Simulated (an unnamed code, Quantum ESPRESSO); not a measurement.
# STM maps of 2H-TaSeTe, 1 layer, part 4 of 6

What would a tunnelling microscope show on 2H-TaSeTe, 1 layer at either bias?

Quantum ESPRESSO 7.5; plane-wave DFT, PBE, GBRV ultrasoft pseudopotentials; geometry and cross-check by the unnamed code with PAW datasets.

So far. Step 2 (Relaxation with the unnamed code): The relaxation lowers the energy by 87 meV an atom. Step 4 (Electrostatic potential): The vacuum slopes by 14 meV/Å, alike on both sides: the field of the images of an uncorrected polar slab, so these levels are no clean work functions.

## (7) States from 0 to 1 eV

ildos1.in reads:

```
&inputpp
  prefix = 'nscf'
  outdir = './out'
  filplot = 'ildos1.dat'
  plot_num = 10
  emin = -0.5967
  emax = 0.4033
/
```

Started as:

```bash
OMP_NUM_THREADS=1 mpirun -n 4 pp.x -in ildos1.in > ildos1.out
```

Read from the output:

- corrugation, 0 to 1 eV, current set at 2.5 Å: 0.9970 Å
- corrugation, 0 to 1 eV, current set at 3.5 Å: 0.2948 Å
- decay constant κ of the states from 0 to 1 eV (the density falls as exp(−2κz)): 1.072 Å⁻¹

Window 0 to 1 eV. Planar mean of the window's density against height over the top atom:

```csv
height over the top atom (Å),planar mean of the window's density (e/Å³)
1.50,0.00200
1.70,0.00128
1.90,8.2e-4
2.10,5.3e-4
2.30,3.4e-4
2.50,2.2e-4
2.70,1.5e-4
2.90,9.5e-5
3.10,6.2e-5
3.30,4.0e-5
3.50,2.6e-5
3.70,1.7e-5
3.90,1.1e-5
4.10,7.5e-6
4.30,5.0e-6
4.50,3.2e-6
4.70,1.9e-6
4.90,1.1e-6
```

Density over a1 and a2. Window 0 to 1 eV about the Fermi level; constant height, 2.5 Å over the top atom.

Ten even steps from '_' (0.99 × 1e-4 e/Å³) to '@' (4.97 × 1e-4 e/Å³), each cell a mean:
```
__________......::----========++++======----::::....____________
________....::::--====++++++++++++++++====--::::....____________
____......::--====++++****######****++++==----::....____________
__....::::--==++++**######%%######****++==----::....____________
....::----==++**####%%%%@@@@%%%%####**++==----::....____________
..::--====++**##%%%%@@@@@@@@@@%%####**++==--::::....________....
::--====++**##%%@@@@@@@@@@@@@@%%##**++====--::::......__......::
----==++**##%%%%@@@@@@@@@@@@%%##**++++==--::::..............::::
--==++++**##%%%%@@@@@@@@@@%%####**++==----::................::::
--==++**####%%%%%%@@%%%%####**++++==--::::................::::--
====++****######%%%%####****++++==--::::..................::::--
--==++++**************++++====----::::....................::::--
--====++++++++++++++++====----::::::......................::::--
------==============------::::::..........______..........::::::
::------------------::::::::............________..........::::::
::::::::::::::::::::::..................____..................::
................................................................
______..____________......................................______
____________________..................................__________
____________________........::::::::::::::::........____________
________________......::::::::::------::::::::......____________
______________......::::------------------::::::....____________
```
Columns: a1 from 0 to 0.969; rows upwards: a2 from 0 to 0.969.

Tip height over the top atom over a1 and a2. Window 0 to 1 eV about the Fermi level; constant current, set by the mean density at 2.5 Å.

Ten even steps from '_' (1.81 Å) to '@' (2.80 Å), each cell a mean:
```
____..::--==++++****######%%%%%%%%%%########****++====--::..____
....::--==++****######%%%%%%%%%%%%%%%%%%####****++====--::..____
::--==++++**######%%%%%%%%@@@@@@%%%%%%%%####****++====--::......
--==++****####%%%%%%@@@@@@@@@@@@@@@@%%%%%%##****++====--::::::::
==++****##%%%%%%@@@@@@@@@@@@@@@@@@@@%%%%####****++==----------==
++**####%%%%%%@@@@@@@@@@@@@@@@@@@@@@%%%%####**++++==--------====
**####%%%%%%@@@@@@@@@@@@@@@@@@@@@@%%%%%%####**++++====--====++++
####%%%%%%@@@@@@@@@@@@@@@@@@@@@@@@%%%%####****++==========++++**
####%%%%@@@@@@@@@@@@@@@@@@@@@@@@%%%%####****++++==========++****
####%%%%@@@@@@@@@@@@@@@@@@@@%%%%%%####****++++==========++++**##
####%%%%%%@@@@@@@@@@@@@@@@%%%%%%####****++++==========++++****##
####%%%%%%%%@@@@@@%%%%%%%%%%######****++++====----====++++****##
####%%%%%%%%%%%%%%%%%%%%######****++++======----======++++****##
##########################****++++++======------======++++******
****##############********++++++======----------======++++++****
++****************++++++++==========--------------========++++++
++++++++++++++++++==============================================
============================================================--==
::::::::::::----------========++++++++++++++++========--------::
..........::::------====++++++++********++++++++====------::::..
________..::::--====++++********************++++++==----::....__
______..::----==++++****##################****++++====--::..____
```
Columns: a1 from 0 to 0.969; rows upwards: a2 from 0 to 0.969.

Density over a1 and a2. Window 0 to 1 eV about the Fermi level; constant height, 3.5 Å over the top atom.

Ten even steps from '0' (1.32 × 1e-5 e/Å³) to '9' (3.91 × 1e-5 e/Å³), each cell a mean:
```
01112234556555777655565533211110
11122335666666887666765443211111
22234456766568886566665443222111
22344556777689876777555433222111
24456667878899987877665432222222
45676778888999878776765543233233
65666678889998887666666554333455
55665689999999976565555544334555
55667899998999886655454443334454
57888888888888887654433334332344
67876677877667877654322333322456
66665778776566666654433333334566
55666777766655455544433334534554
55676656666544433344443444433344
65655555666554322233343333222455
55444444555554333333443333334555
33333333344443433334433334334443
22222222333333332344422334333332
21112122333434322444323444333221
11111122334554334554334454232211
01111122345554456654455553222111
00112122346544566654456532222110
```
Columns: a1 from 0 to 0.969; rows upwards: a2 from 0 to 0.969.

Tip height over the top atom over a1 and a2. Window 0 to 1 eV about the Fermi level; constant current, set by the mean density at 3.5 Å.

Ten even steps from '_' (3.38 Å) to '@' (3.67 Å), each cell a mean:
```
______..........++++++======++****++======++++++........__..____
....__........--++++++**##********##**++**++==..........__......
..........--++++++****@@%%%%##%%%%@@**++++++**..............__..
__......==++++++**%%@@@@%%####%%@@%%**++==++**........__..______
__..::==++++++**##%%%%%%%%%%%%%%%%##**++++++==::________________
::++++**++**####%%@@%%%%%%%%@@%%%%####++**++++++________________
++++++****%%@@%%%%@@%%@@%%%%%%%%@@@@**++++++++==--::______::----
====++%%@@@@%%%%%%%%@@@@%%%%%%%%@@@@**==========----..::--======
====++##%%%%####%%%%%%%%%%####%%##**====--==--------::------==--
==++**####%%%%%%%%@@%%%%%%####****++==----::::::::--::::::::--==
++++**##%%@@@@%%%%%%@@@@%%##****++++++--::..::..::::::::::--==++
==++++%%%%%%##****%%%%%%##++++==++++++----....____..::::--++++++
====++**++**++++++**++**====--======::--::________..==..--======
====++**++++++++++**++====----::::::--____::..::__..--::::------
++++++++++**++++++++++====--::::......__..::....__....::::--====
==++::::::::::::++========--::::..______..::______::::::--====--
____..........______----------::..__..______....::--::::----::__
__............________::::--::::::..------....::::--::..________
__..__....__..________::::--::::..--::::::..::------..__________
....__....__..______..====--::::--++++--::::--====::__________..
______..____..______========--==++++++----======::______..____..
______....__..____--++==========++++====--==++++____..__....____
```
Columns: a1 from 0 to 0.969; rows upwards: a2 from 0 to 0.969.

## (8) States from -0.3 to 0 eV

ildos2.in reads:

```
&inputpp
  prefix = 'nscf'
  outdir = './out'
  filplot = 'ildos2.dat'
  plot_num = 10
  emin = -0.8967
  emax = -0.5967
/
```

Started as:

```bash
OMP_NUM_THREADS=1 mpirun -n 4 pp.x -in ildos2.in > ildos2.out
```

Numbers from this step:

```
corrugation, -0.3 to 0 eV, current set at 2.5 Å                                   : 0.8162 Å
decay constant κ of the states from -0.3 to 0 eV (the density falls as exp(−2κz)) : 1.404 Å⁻¹
```

Window -0.3 to 0 eV. The planar mean of the window's density by height over the top atom:

```csv
height over the top atom (Å),planar mean of the window's density (e/Å³)
1.50,0.00114
1.70,6.6e-4
1.90,3.8e-4
2.10,2.2e-4
2.30,1.2e-4
2.50,7.1e-5
2.70,4.1e-5
2.90,2.3e-5
3.10,1.3e-5
3.30,7.5e-6
3.50,4.2e-6
3.70,2.3e-6
3.90,1.4e-6
4.10,9.4e-7
4.30,6.3e-7
4.50,3.4e-7
4.70,8.2e-8
4.90,-5.5e-8
```

Tip height over the top atom over a1 and a2. Window -0.3 to 0 eV about the Fermi level; constant current, set by the mean density at 2.5 Å.

Ten even steps from '_' (2.01 Å) to '@' (2.82 Å), each cell a mean:
```
______..::::--==++++****##############******++====--::..________
____..::--====++****######%%%%%%%%%%####****++++==--::..________
....::--==++****####%%%%%%%%%%%%%%%%%%####**++++==--::..________
::::--==++**####%%%%%%%%@@@@@@@@%%%%%%####**++++==--::....____..
--==++++**####%%%%@@@@@@@@@@@@@@@@%%%%####**++++==--::........::
==++****##%%%%%%@@@@@@@@@@@@@@@@@@%%%%####**++====::::::::::::--
++****##%%%%%%@@@@@@@@@@@@@@@@@@%%%%%%##****++==--::::::::::--==
****##%%%%%%@@@@@@@@@@@@@@@@@@@@%%%%####**++====--::::::----==++
**####%%%%@@@@@@@@@@@@@@@@@@@@%%%%####**++++==----::::----==++++
**####%%%%@@@@@@@@@@@@@@@@%%%%%%####**++++==------::----====++**
**####%%%%%%@@@@@@@@@@%%%%%%######****++====----::::----==++++**
**####%%%%%%%%%%%%%%%%%%%%####****++++====----::::----====++++**
**########%%%%%%%%########****++++====------::::------====++++**
********##########********++++======----::::::::------====++++++
++++++************++++++========------::::::::::--------======++
======++++++++++========----------::::::::::::::::----------====
----------------------------::::::------------::::::------------
::::::::::::::::::::::::::::----------------------::::::::::::::
..................::::::------==============------::::::::......
____________....::::::----======++++++++======----::::::....____
____________..::::--======++++++******++++++====--::::....______
__________..::::--==++++******************++++====--::..________
```
Columns: a1 from 0 to 0.969; rows upwards: a2 from 0 to 0.969.

## (9) Image for the window 0 to 2.2 eV

ildos3.in reads:

```
&inputpp
  prefix = 'nscf'
  outdir = './out'
  filplot = 'ildos3.dat'
  plot_num = 10
  emin = -0.5967
  emax = 1.6033
/
```

Started as:

```bash
OMP_NUM_THREADS=1 mpirun -n 4 pp.x -in ildos3.in > ildos3.out
```

Numbers from this step:

| Item | Value |
| --- | --- |
| corrugation, 0 to 2.2 eV, current set at 2.5 Å | 0.9036 Å |
| corrugation, 0 to 2.2 eV, current set at 3.5 Å | 0.3094 Å |
| decay constant κ of the states from 0 to 2.2 eV (the density falls as exp(−2κz)) | 1.052 Å⁻¹ |

Window 0 to 2.2 eV. The planar mean of the window's density by height over the top atom:

```csv
height over the top atom (Å),planar mean of the window's density (e/Å³)
1.50,0.00273
1.70,0.00177
1.90,0.00115
2.10,7.5e-4
2.30,4.9e-4
2.50,3.2e-4
2.70,2.1e-4
2.90,1.4e-4
3.10,9.3e-5
3.30,6.1e-5
3.50,3.9e-5
3.70,2.6e-5
3.90,1.7e-5
4.10,1.2e-5
4.30,8.0e-6
4.50,5.2e-6
4.70,3.0e-6
4.90,1.6e-6
```

Tip height over the top atom over a1 and a2. Window 0 to 2.2 eV about the Fermi level; constant current, set by the mean density at 2.5 Å.

Ten even steps from '_' (1.88 Å) to '@' (2.79 Å), each cell a mean:
```
____..::--====++****##########%%%%##########**++++==----....____
....::--==++++**######%%%%%%%%%%%%%%%%######****++==----........
::--====++****####%%%%%%%%@@@@@@%%%%%%%%####****++==----::......
--==++++**####%%%%%%@@@@@@@@@@@@@@%%%%%%####****++==----::::::::
==++****####%%%%@@@@@@@@@@@@@@@@@@@@%%%%####****++==------------
++****####%%%%@@@@@@@@@@@@@@@@@@@@@@%%%%####**++++==--------====
**######%%%%@@@@@@@@@@@@@@@@@@@@@@%%%%######**++++====--====++++
**####%%%%@@@@@@@@@@@@@@@@@@@@@@%%%%%%####**++++==========++++**
####%%%%@@@@@@@@@@@@@@@@@@@@@@@@%%%%####****++============++****
####%%%%@@@@@@@@@@@@@@@@@@@@%%%%%%####****++++==========++++****
####%%%%%%@@@@@@@@@@@@@@%%%%%%%%####****++++==========++++****##
####%%%%%%%%%%@@@@%%%%%%%%%%######****++++============++++****##
######%%%%%%%%%%%%%%%%########****++++================++++******
##########################****++++++======------======++++++****
********########**********++++++========------========++++++++**
++++************++++++++++==============----==============++++++
==++++++++++++++++==============================================
--------------------======================================------
::::::::::::----------========++++++++++++++++========--------::
............::------====++++++++********++++++++====------::....
______......::--====++++********************++++++==----::......
______....::--==++++******##############******++++==----::..____
```
Columns: a1 from 0 to 0.969; rows upwards: a2 from 0 to 0.969.

(Part 4 of 6 ends here.)

[Logs are printed without paths, hosts, clocks, repeated set-up lines and the standing remarks that a program may print on its own settings, such as how far it seeks lower states.]

[Hosts, paths, dates, database ids (printed as entryN), source tags and the programs' standing remarks are cut or masked in the printed files.]

[Maps of the electrostatic potential energy from the unnamed code leave out the sawtooth potential of an applied field or a dipole correction, so their vacuum need not be flat; planar profiles and work functions include it.]
